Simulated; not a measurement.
# Simulated STM of Ta(100)-p(2x2)-Si surface alloy, part 2 of 3

Aim: Tersoff-Hamann images and vacuum spectra of Ta(100)-p(2x2)-Si surface alloy.

Plane-wave DFT, PBE-D3(BJ), built-in PAW (the session's first sound run).

So far, work function, upper face (eV): step 2 (relaxation) 3.53.

### 3. Images and spectra

This step: plane-wave DFT, PBE-D3(BJ), built-in PAW; Tersoff-Hamann images.

In the Tersoff-Hamann model the current follows the density of the states between the Fermi level and the bias, at the tip's place. That density is a faint tail, so the mesh is dense, empty bands are added and converged tightly, and narrow windows give the spectrum.

Input file input.yaml:

```yaml
crystal:
  lattice:
    - [6.62, 0.0, 0.0]
    - [0.0, 6.62, 0.0]
    - [0.0, 0.0, 23.92]
  atoms:
    - { symbol: Ta, position: [0.0, 0.0, 0.3553511706] }
    - { symbol: Ta, position: [0.0, 0.5, 0.3553511706] }
    - { symbol: Ta, position: [0.5, 0.0, 0.3553511706] }
    - { symbol: Ta, position: [0.5, 0.5, 0.3553511706] }
    - { symbol: Ta, position: [0.25, 0.25, 0.4245401338] }
    - { symbol: Ta, position: [0.25, 0.75, 0.4245401338] }
    - { symbol: Ta, position: [0.75, 0.25, 0.4245401338] }
    - { symbol: Ta, position: [0.75, 0.75, 0.4245401338] }
    - { symbol: Ta, position: [0.0, 0.0, 0.4915583022] }
    - { symbol: Ta, position: [0.0, 0.5, 0.4930237242] }
    - { symbol: Ta, position: [0.5, 0.0, 0.4930237242] }
    - { symbol: Ta, position: [0.5, 0.5, 0.4911521927] }
    - { symbol: Ta, position: [0.2499165606, 0.2499165606, 0.562553895] }
    - { symbol: Ta, position: [0.2499165606, 0.7500834394, 0.562553895] }
    - { symbol: Ta, position: [0.7500834394, 0.2499165606, 0.562553895] }
    - { symbol: Ta, position: [0.7500834394, 0.7500834394, 0.562553895] }
    - { symbol: Ta, position: [0.0, 0.0, 0.6197232054] }
    - { symbol: Ta, position: [0.0, 0.5, 0.6231948169] }
    - { symbol: Ta, position: [0.5, 0.0, 0.6231948169] }
    - { symbol: Si, position: [0.5, 0.5, 0.6129977258] }
kpoints:
  mp_grid: { grid: [10, 10, 1] }
hamiltonian:
  xc: pbe
  dispersion: d3bj
scf:
  occupations: { method: fermi_dirac, width: 0.05 }
  convergence: { dr2_threshold: 1.0e-09 }
  n_extra_bands: 38
efield:
  axis: 3
  dipole_correction: true
  ramp_position: 0.97
  ramp_width: 0.06
output:
  band_densities:
    - { e_range: [-0.05, 0] }
    - { e_range: [-0.4, 0] }
    - { e_range: [-1.2, 0] }
    - { e_range: [0, 0.05] }
    - { e_range: [0, 0.4] }
    - { e_range: [0, 1.2] }
    - { e_range: [-2.0, -1.8] }
    - { e_range: [-1.8, -1.6] }
    - { e_range: [-1.6, -1.4] }
    - { e_range: [-1.4, -1.2] }
    - { e_range: [-1.2, -1.0] }
    - { e_range: [-1.0, -0.8] }
    - { e_range: [-0.8, -0.6] }
    - { e_range: [-0.6, -0.4] }
    - { e_range: [-0.4, -0.2] }
    - { e_range: [-0.2, 0.0] }
    - { e_range: [0.0, 0.2] }
    - { e_range: [0.2, 0.4] }
    - { e_range: [0.4, 0.6] }
    - { e_range: [0.6, 0.8] }
    - { e_range: [0.8, 1.0] }
    - { e_range: [1.0, 1.2] }
    - { e_range: [1.2, 1.4] }
    - { e_range: [1.4, 1.6] }
    - { e_range: [1.6, 1.8] }
    - { e_range: [1.8, 2.0] }
  band_residual_tolerance: 0.0001
  dos: { projected: true, e_range: [-5, 4] }
  write_potential: true
  write_density: true
  volumetric_format: npy
```

The run is started by

```
$ dft run input.yaml --threads 4 --pin off --max-ram 6144MiB --backend cpu --events-out ev --progress --plain --runs-dir out
```

Numbers of over 12 decimals in the logs are rounded to 6 here.

Log:

```text
[...]
Crystal: 20 atoms, lattice volume = 1048.280 Å³
Basis set: ecut = 420 eV, 20471 PW (Γ)
Bands: 164, of which v1, the nominal top of the filled ones, is band 126 counted from 1 (125 counted from 0)
Symmetry: 8 space group operations
[...]
k-points: 21 of 100
[...]
SCF iter   1: F=—  HF=-189345.024633 eV  |F-HF|=—  |Δ(HF+E_count)|=         —  Δρ=7.77e-3  dr2=8.14e0  ethr=1.77e-3  p=-0.031 e·Å  D=-5.32e-3 V/Å  ΔV_dip=0.13 eV  dr2_dipole=1.10e-1  V_vac-E_F(+/−)=4.15/4.02 eV  ⟨swp⟩=9.8  Hψ=16731  notcnv=0  defer=218
[...]
SCF iter  11: F=-189344.636811 eV  HF=-189344.636811 eV  |F-HF|=8.73e-11  |Δ(HF+E_count)|=   1.40e-9  Δρ=9.41e-8  dr2=2.00e-10  ethr=1.00e-12  p=0.111 e·Å  D=1.92e-2 V/Å  ΔV_dip=-0.46 eV  dr2_dipole=1.28e-13  V_vac-E_F(+/−)=3.53/3.99 eV  ⟨swp⟩=22.0  Hψ=15965  notcnv=0
SCF 1 converged in 11 iterations: F = -189344.636811 eV  dr2 = 2.00e-10
[...]
WARN: The input density's exchange-correlation potential varies sharply where the density is thin. Do not read a vacuum level from v_tot or v_xc, or from such a field of the output density. On a cell that repeats whose density bears no net charge and no dipole along the vacuum's axis use v_es (v_loc + v_h of the components); under efield.dipole_correction with no amplitude use v_es + v_field, which holds any external [...]
SCF converged after 11 iterations
Free energy (F): -189344.636811 eV
[...]
Internal energy: -189344.485096 eV  (E = F + TS)
E sigma→0 (E₀):  -189344.560954 eV
Entropy (-TS):   -0.151715 eV (-7.586 meV/atom)
Fermi energy:    3.966101 eV
Dipole field:    D = 0.019152 V/Å  (p = 0.110953 e·Å, saw-weighted, corrected)
Work function:   Φ+ = 3.5345 eV   Φ− = 3.9926 eV
[...]
--- Band table (eV; the first three rows and the last of 21) ---
  k-point 0: bands = [... 122 lower, 3.9926, 4.0253, 4.1513, 4.1513, 4.4517, 4.4517, 4.4916, 4.6603, ... 34 higher]
  k-point 1: bands = [... 122 lower, 3.9428, 4.0410, 4.1319, 4.1478, 4.3979, 4.4215, 4.5127, 4.5311, ... 34 higher]
  k-point 2: bands = [... 122 lower, 3.8683, 3.8831, 4.1197, 4.1650, 4.2426, 4.2434, 4.4368, 4.5350, ... 34 higher]
  k-point 20: bands = [... 122 lower, 3.1231, 3.1294, 3.1598, 3.1598, 3.2714, 3.8423, 4.2974, 4.3700, ... 34 higher]
--- Band densities, each state counted as filled ---
  window                                       electrons  max residual (eV)  cut levels
  e_range: [-0.05, 0]                           1.120000             3.3e-6           0
  e_range: [-0.4, 0]                            7.820000             3.3e-6           0
  e_range: [-1.2, 0]                           30.560000             3.3e-6           0
  e_range: [0, 0.05]                            1.240000             7.9e-6           0
  e_range: [0, 0.4]                             8.240000             2.8e-5           0
  e_range: [0, 1.2]                            26.800000             3.5e-5           0
  e_range: [-2, -1.8]                           4.140000             1.7e-6           0
  e_range: [-1.8, -1.6]                         4.260000             1.9e-6           0
  e_range: [-1.6, -1.4]                         6.220000             1.8e-6           0
  e_range: [-1.4, -1.2]                         6.860000             2.2e-6           0
  e_range: [-1.2, -1]                           6.560000             1.7e-6           0
  e_range: [-1, -0.8]                           5.440000             1.8e-6           0
  e_range: [-0.8, -0.6]                         5.660000             1.9e-6           0
  e_range: [-0.6, -0.4]                         5.080000             2.1e-6           0
  e_range: [-0.4, -0.2]                         4.740000             2.2e-6           0
  e_range: [-0.2, 0]                            3.080000             3.3e-6           0
  e_range: [0, 0.2]                             3.660000             2.4e-5           0
  e_range: [0.2, 0.4]                           4.580000             2.8e-5           0
  e_range: [0.4, 0.6]                           5.740000             3.5e-5           0
  e_range: [0.6, 0.8]                           4.660000             3.4e-5           0
  e_range: [0.8, 1]                             4.580000             3.4e-5           0
  e_range: [1, 1.2]                             3.580000             3.3e-5           0
  e_range: [1.2, 1.4]                           1.780000             3.1e-5           0
  e_range: [1.4, 1.6]                           3.660000             2.5e-5           0
  e_range: [1.6, 1.8]                           3.120000             3.5e-5           0
  e_range: [1.8, 2]                             6.360000             3.5e-5           0
```

The job ended after 97 s (4 threads of Intel Xeon Platinum 8488C (Sapphire Rapids), shared host; peak memory 4.5 GiB; 6.2 min of CPU time).

Numbers from this step:

| Item | Value |
| --- | --- |
| energy at zero smearing | -189344.5610 eV |
| work function, upper face | 3.534 eV |
| work function, lower face | 3.993 eV |
| dipole along the normal | 0.1110 e·Å |
| decay constant at -0.05 V | 0.9989 Å⁻¹ |
| decay constant at -0.4 V | 1.012 Å⁻¹ |
| decay constant at -1.2 V | 1.050 Å⁻¹ |
| decay constant at +0.05 V | 0.9605 Å⁻¹ |
| decay constant at +0.4 V | 0.9106 Å⁻¹ |
| decay constant at +1.2 V | 0.8394 Å⁻¹ |
| step between the vacuum levels | -0.4581 eV |

Tip height over the top atom over a1 and a2. Constant current at the density 2.635e-05 e/Å^3, sample bias +0.4 V.

Ten even steps from '_' (4.07 Å) to '@' (4.77 Å):
```
@@@@@@@@@@%%%%##****++++++****####%%%%@@@@@@@@
@@@@@@@@%%%%####****++++++++****##%%%%@@@@@@@@
@@@@@@@@%%%%##****++++++++++****####%%%%@@@@@@
@@@@@@%%%%####**++++========++****####%%%%@@@@
%%%%%%%%####**++++====----====++****####%%%%%%
%%%%%%####**++++==------------==++****####%%%%
######****++++==--::::::::::----==++****######
####****++++==--::::........::----==++******##
******++++==--::....______....::----==++******
****++++==----::..__________....::--====++++**
++++++====--::....____________..::----==++++++
++++++====--::....____________..::----==++++++
++++++++==--::....____________..::--====++++++
****++++====--::....________..::::--==++++****
********++==----::............::--==++++******
######****++==----::......::::--==++++****####
%%######****++==----::::::----==++++**######%%
%%%%%%####****++====--------==++++**####%%%%%%
@@%%%%%%####****++==========++++**####%%%%%%@@
@@@@@@%%%%####****++++====++++****##%%%%@@@@@@
@@@@@@@@%%%%####**++++++++++****##%%%%@@@@@@@@
@@@@@@@@%%%%####****++++++****####%%%%@@@@@@@@
@@@@@@@@@@%%%%##****++++++****####%%%%@@@@@@@@
```
Columns: a1 from 0 to 0.978; rows upwards: a2 from 0 to 0.978.

Tip height over the top atom over a1 and a2. Constant current at the density 2.774e-03 e/Å^3, sample bias +1.2 V.

Values in Å, 12 rows by 16 columns, each cell a mean:
```
3.20 3.19 3.18 3.18 3.18 3.18 3.19 3.19 3.19 3.19 3.19 3.18 3.18 3.18 3.19 3.19
3.19 3.18 3.15 3.11 3.08 3.07 3.06 3.06 3.06 3.06 3.07 3.08 3.10 3.13 3.17 3.19
3.19 3.16 3.09 3.00 2.91 2.84 2.81 2.80 2.80 2.81 2.83 2.89 2.97 3.06 3.14 3.18
3.19 3.16 3.06 2.91 2.73 2.56 2.50 2.49 2.49 2.49 2.53 2.66 2.85 3.01 3.13 3.19
3.20 3.16 3.04 2.86 2.62 2.42 2.37 2.40 2.40 2.38 2.39 2.54 2.78 2.98 3.13 3.19
3.21 3.16 3.04 2.85 2.60 2.42 2.40 2.44 2.44 2.41 2.40 2.52 2.76 2.98 3.13 3.20
3.21 3.16 3.04 2.85 2.60 2.41 2.39 2.43 2.43 2.40 2.39 2.52 2.77 2.98 3.13 3.20
3.20 3.16 3.04 2.87 2.64 2.44 2.38 2.40 2.40 2.38 2.40 2.56 2.79 2.99 3.13 3.19
3.19 3.16 3.06 2.93 2.77 2.63 2.57 2.56 2.56 2.57 2.60 2.72 2.88 3.02 3.13 3.18
3.19 3.17 3.11 3.03 2.96 2.91 2.89 2.88 2.88 2.88 2.90 2.94 3.01 3.08 3.15 3.18
3.19 3.18 3.16 3.13 3.12 3.11 3.11 3.11 3.11 3.11 3.11 3.11 3.13 3.15 3.17 3.19
3.20 3.19 3.19 3.19 3.19 3.19 3.20 3.20 3.20 3.20 3.20 3.19 3.19 3.19 3.19 3.20
```
Columns: a1 from 0 to 0.978; rows upwards: a2 from 0 to 0.978.

Tip height over the top atom over a1 and a2. Constant current at the density 1.859e-06 e/Å^3, sample bias -0.05 V.

Ten even steps from '0' (3.83 Å) to '9' (4.85 Å):
```
99999887765556678899999
99999887665555677889999
99998877655455667889999
99988876654444567788999
99888776544334556778889
88887765433223455677888
87776654322122345567778
77766543221111234556677
66655432210001123455666
65554332100000112344556
55544321000000012234555
55544321000000011234455
55554321100000012344555
66655432110000122345566
76665543211001223456667
77776554321112234566777
88877655432223345677788
88887765543333456778888
99988776554444566788899
99998877655445567888999
99999887665555677889999
99999887665555677899999
99999887765556678899999
```
Columns: a1 from 0 to 0.978; rows upwards: a2 from 0 to 0.978.

Tip height over the top atom over a1 and a2. Constant current at the density 2.612e-04 e/Å^3, sample bias -0.4 V.

Values in Å, 12 rows by 16 columns, each cell a mean:
```
3.26 3.25 3.24 3.21 3.17 3.11 3.06 3.01 3.00 3.04 3.09 3.15 3.20 3.23 3.25 3.26
3.24 3.23 3.21 3.17 3.11 3.04 2.97 2.91 2.90 2.95 3.01 3.08 3.15 3.19 3.23 3.24
3.21 3.19 3.15 3.08 3.00 2.90 2.82 2.75 2.74 2.79 2.87 2.96 3.05 3.12 3.18 3.21
3.15 3.13 3.06 2.97 2.86 2.75 2.68 2.63 2.63 2.66 2.72 2.82 2.93 3.03 3.11 3.14
3.07 3.04 2.96 2.85 2.74 2.65 2.62 2.62 2.62 2.62 2.63 2.70 2.81 2.93 3.02 3.07
3.02 2.98 2.89 2.78 2.67 2.61 2.62 2.64 2.65 2.63 2.61 2.64 2.73 2.85 2.96 3.01
3.03 2.99 2.90 2.79 2.68 2.62 2.62 2.64 2.64 2.63 2.61 2.65 2.75 2.87 2.97 3.02
3.09 3.06 2.99 2.88 2.76 2.67 2.63 2.61 2.61 2.62 2.65 2.73 2.84 2.95 3.04 3.09
3.17 3.15 3.08 3.00 2.90 2.79 2.71 2.65 2.65 2.69 2.76 2.86 2.96 3.06 3.13 3.16
3.22 3.21 3.16 3.11 3.03 2.94 2.86 2.80 2.79 2.84 2.91 3.00 3.08 3.15 3.20 3.22
3.25 3.24 3.22 3.18 3.13 3.06 3.00 2.94 2.94 2.98 3.04 3.11 3.16 3.21 3.24 3.25
3.26 3.25 3.24 3.22 3.17 3.12 3.06 3.01 3.01 3.05 3.10 3.16 3.20 3.23 3.25 3.26
```
Columns: a1 from 0 to 0.978; rows upwards: a2 from 0 to 0.978.

Density over a1 and a2. Constant height 4.5 Å over the top atom, sample bias +0.05 V.

Ten even steps from '_' (2.17 × 1e-6 e/Å³) to '@' (5.12 × 1e-6 e/Å³):
```
@@@@@@@@%%%%##**++==========++****##%%@@@@@@@@
@@@@@@@@%%####**++==========++++**##%%%%@@@@@@
@@@@@@%%%%##**++++==------====++**####%%%%@@@@
@@%%%%%%##****++==----------====++**####%%%%@@
%%%%%%##****++==----::::::::--====++**####%%%%
######****++==----::::....::::--====++**######
******++++==--::::..........::::--====++******
**++++++==--::::....______......::--====++++**
++++====----::....____________..::::--====++++
======----::....______________....::::--======
====----::::....________________....::----====
====----::::....________________....::----====
======----::....________________..::::----====
++======--::::....____________....::----======
++++++====--::::....________....::----==++++++
******++====--::::............::::--==++++****
####****++====--::::........::::--==++****####
%%######**++====--::::::::::----==++****####%%
%%%%%%####**++====----::::----==++****##%%%%%%
@@@@%%%%####**++====--------==++++**##%%%%@@@@
@@@@@@%%%%##****++====----====++**##%%%%@@@@@@
@@@@@@@@%%####**++==========++++**##%%%%@@@@@@
@@@@@@@@%%%%##**++++========++****##%%@@@@@@@@
```
Columns: a1 from 0 to 0.978; rows upwards: a2 from 0 to 0.978.

The local density of states 4 A over the top atom by energy, zero at the Fermi level; values in e/(Å³ eV):

| energy (eV) | mean over the cell | over Si (atom 20) | over Ta (atom 17) |
| --- | --- | --- | --- |
| -1.90 | 8.5e-6 | 6.8e-6 | 9.5e-6 |
| -1.70 | 4.1e-6 | 4.0e-6 | 2.3e-6 |
| -1.50 | 1.1e-5 | 1.6e-5 | 6.5e-6 |
| -1.30 | 2.0e-5 | 1.4e-5 | 2.5e-5 |
| -1.10 | 2.7e-5 | 2.1e-5 | 3.7e-5 |
| -0.90 | 3.5e-5 | 2.4e-5 | 5.1e-5 |
| -0.70 | 6.8e-5 | 4.3e-5 | 9.1e-5 |
| -0.50 | 9.5e-5 | 2.6e-5 | 1.9e-4 |
| -0.30 | 9.1e-5 | 4.9e-5 | 1.5e-4 |
| -0.10 | 8.9e-5 | 3.0e-5 | 1.5e-4 |
| -0.03 | 1.0e-4 | 2.6e-5 | 2.2e-4 |
| 0.03 | 1.9e-4 | 1.1e-4 | 2.7e-4 |
| 0.10 | 1.1e-4 | 6.6e-5 | 1.5e-4 |
| 0.30 | 2.2e-4 | 8.2e-5 | 4.3e-4 |
| 0.50 | 6.0e-4 | 2.2e-4 | 9.1e-4 |
| 0.70 | 5.5e-4 | 2.2e-4 | 5.7e-4 |
| 0.90 | 6.1e-4 | 3.4e-4 | 6.3e-4 |
| 1.10 | 6.1e-4 | 2.5e-4 | 9.1e-4 |
| 1.30 | 6.8e-4 | 7.1e-5 | 0.00143 |
| 1.50 | 3.5e-4 | 4.0e-5 | 5.6e-4 |
| 1.70 | 2.5e-4 | 1.7e-4 | 1.7e-4 |
| 1.90 | 0.00146 | 8.7e-4 | 5.6e-4 |

States from 0 to 0.05 eV. Planar mean of the window's density against height over the top atom:

```
height over the top atom (Å)  planar mean of the window's density (e/Å³)
                        1.50                                      8.0e-4
                        1.75                                      5.4e-4
                        2.00                                      3.6e-4
                        2.25                                      2.3e-4
                        2.50                                      1.5e-4
                        2.75                                      9.7e-5
                        3.00                                      6.2e-5
                        3.25                                      3.9e-5
                        3.50                                      2.4e-5
                        3.75                                      1.5e-5
                        4.00                                      9.4e-6
                        4.25                                      5.8e-6
                        4.50                                      3.6e-6
                        4.75                                      2.2e-6
                        5.00                                      1.3e-6
                        5.25                                      8.0e-7
                        5.50                                      4.8e-7
                        5.75                                      2.9e-7
                        6.00                                      1.8e-7
                        6.25                                      1.1e-7
                        6.50                                      6.4e-8
                        6.75                                      3.9e-8
                        7.00                                      2.4e-8
                        7.25                                      1.5e-8
```

Projected DOS per atom over height of the atomic layer and energy from the Fermi level. Layers: Ta4 Ta4 Ta4 Ta4 Ta3Si from below.

Ten even steps from '_' (0.14 states/eV) to '@' (2.95 states/eV), each cell a mean:
```
..--==--::
..::::::::
--....::::
++::::..==
==..::..--
::______--
++......==
@@::::..--
==::..::--
==::::::--
++--==--==
++==++--==
==++**++==
====::--::
__..__::..
::--::--::
::--::::::
::::::::::
..::::::..
....::....
____....__
__________
```
Columns: height of the atomic layer (Å) from 8.5 to 14.8 (not evenly spaced); rows upwards: energy from the Fermi level (eV) from -4.97 to 3.29.

Band density in the ca plane at fractional y = 0.500, with atoms of Ta and Si within 0.2 Å of it.

Values in units of 1e-3 Å⁻³, 10 rows by 16 columns, each cell a mean:
```
0.2 1.8 5.1 3.3 1.2 2.7 2.8 1.0 3.6 4.7 0.7 0.1 0.0 0.0 0.0 0.0
0.2 1.0 1.8 1.9 1.2 1.3 1.2 0.9 1.8 1.2 0.3 0.1 0.0 0.0 0.0 0.0
0.2 0.9 1.8 2.0 1.0 1.0 1.1 1.3 0.8 0.4 0.2 0.0 0.0 0.0 0.0 0.0
0.2 1.9 4.9 4.9 1.6 1.8 2.0 2.1 1.1 1.0 0.3 0.0 0.0 0.0 0.0 0.0
0.2 2.7 9.3 5.2 1.9 4.0 3.9 2.0 0.9 1.8 0.6 0.1 0.0 0.0 0.0 0.0
0.2 2.9 9.4 6.0 1.8 3.6 3.5 2.1 1.0 1.7 0.5 0.0 0.0 0.0 0.0 0.0
0.2 1.4 3.2 3.8 1.4 1.3 1.6 1.9 0.9 0.7 0.3 0.0 0.0 0.0 0.0 0.0
0.2 0.8 1.6 1.7 1.0 1.0 1.0 1.0 0.9 0.4 0.2 0.0 0.0 0.0 0.0 0.0
0.2 1.3 2.5 2.4 1.3 1.8 1.7 0.9 2.3 2.1 0.4 0.1 0.0 0.0 0.0 0.0
0.2 1.8 5.1 3.2 1.0 2.4 2.5 0.9 3.8 4.8 0.8 0.1 0.0 0.0 0.0 0.0
```
Columns run along c (16.0 Å, from fractional 0.25 to 0.92 of the cell), rows up along a (6.6 Å). Atoms in or near the plane, at fractional coordinates: Ta at (0.36, 0.00), Ta at (0.36, 0.50), Ta at (0.49, 0.00), Ta at (0.49, 0.50), Ta at (0.62, 0.00), Si at (0.61, 0.50).

Band density in the ca plane at fractional y = 0.500, with atoms of Ta and Si within 0.2 Å of it.

Ten steps, logarithmic in the rise over the least value, from '0' (0.000 Å⁻³) to '9' (0.059 Å⁻³), each cell a mean:
```
35678998997556888875568889975432100000000000
34567888887667888876567999875321100000000000
34566677776667766765567887754321000000000000
34555566665566666665556766543221000000000000
34455566665556666666556665443211000000000000
34556667766566666666666655543211000000000000
34567788876666777776666666654311000000000000
34678998997667888876666557765321000000000000
35679998997666888876665447775321000000000000
35678998997667888876666457765321000000000000
34567898887667788876666566664321000000000000
34566677776566666666666666553211000000000000
34555566665556666666556655443211000000000000
34455566665566666665556665443211000000000000
34556666666566766665557777654321000000000000
34567787876667877876567888864321100000000000
35678998987667898976568999975421100000000000
35678988997555777765567888875432100000000000
```
Columns run along c (16.0 Å, from fractional 0.25 to 0.92 of the cell), rows up along a (6.6 Å). Atoms in or near the plane, at fractional coordinates: Ta at (0.36, 0.00), Ta at (0.36, 0.50), Ta at (0.49, 0.00), Ta at (0.49, 0.50), Ta at (0.62, 0.00), Si at (0.61, 0.50).

(Part 2 of 3 ends here.)

[Logs are printed without paths, hosts, clocks, repeated set-up lines and the standing remarks that a program may print on its own settings, such as how far it seeks lower states.]

[Hosts, paths, dates, database ids (printed as entryN), source tags and the programs' standing remarks are cut or masked in the printed files.]
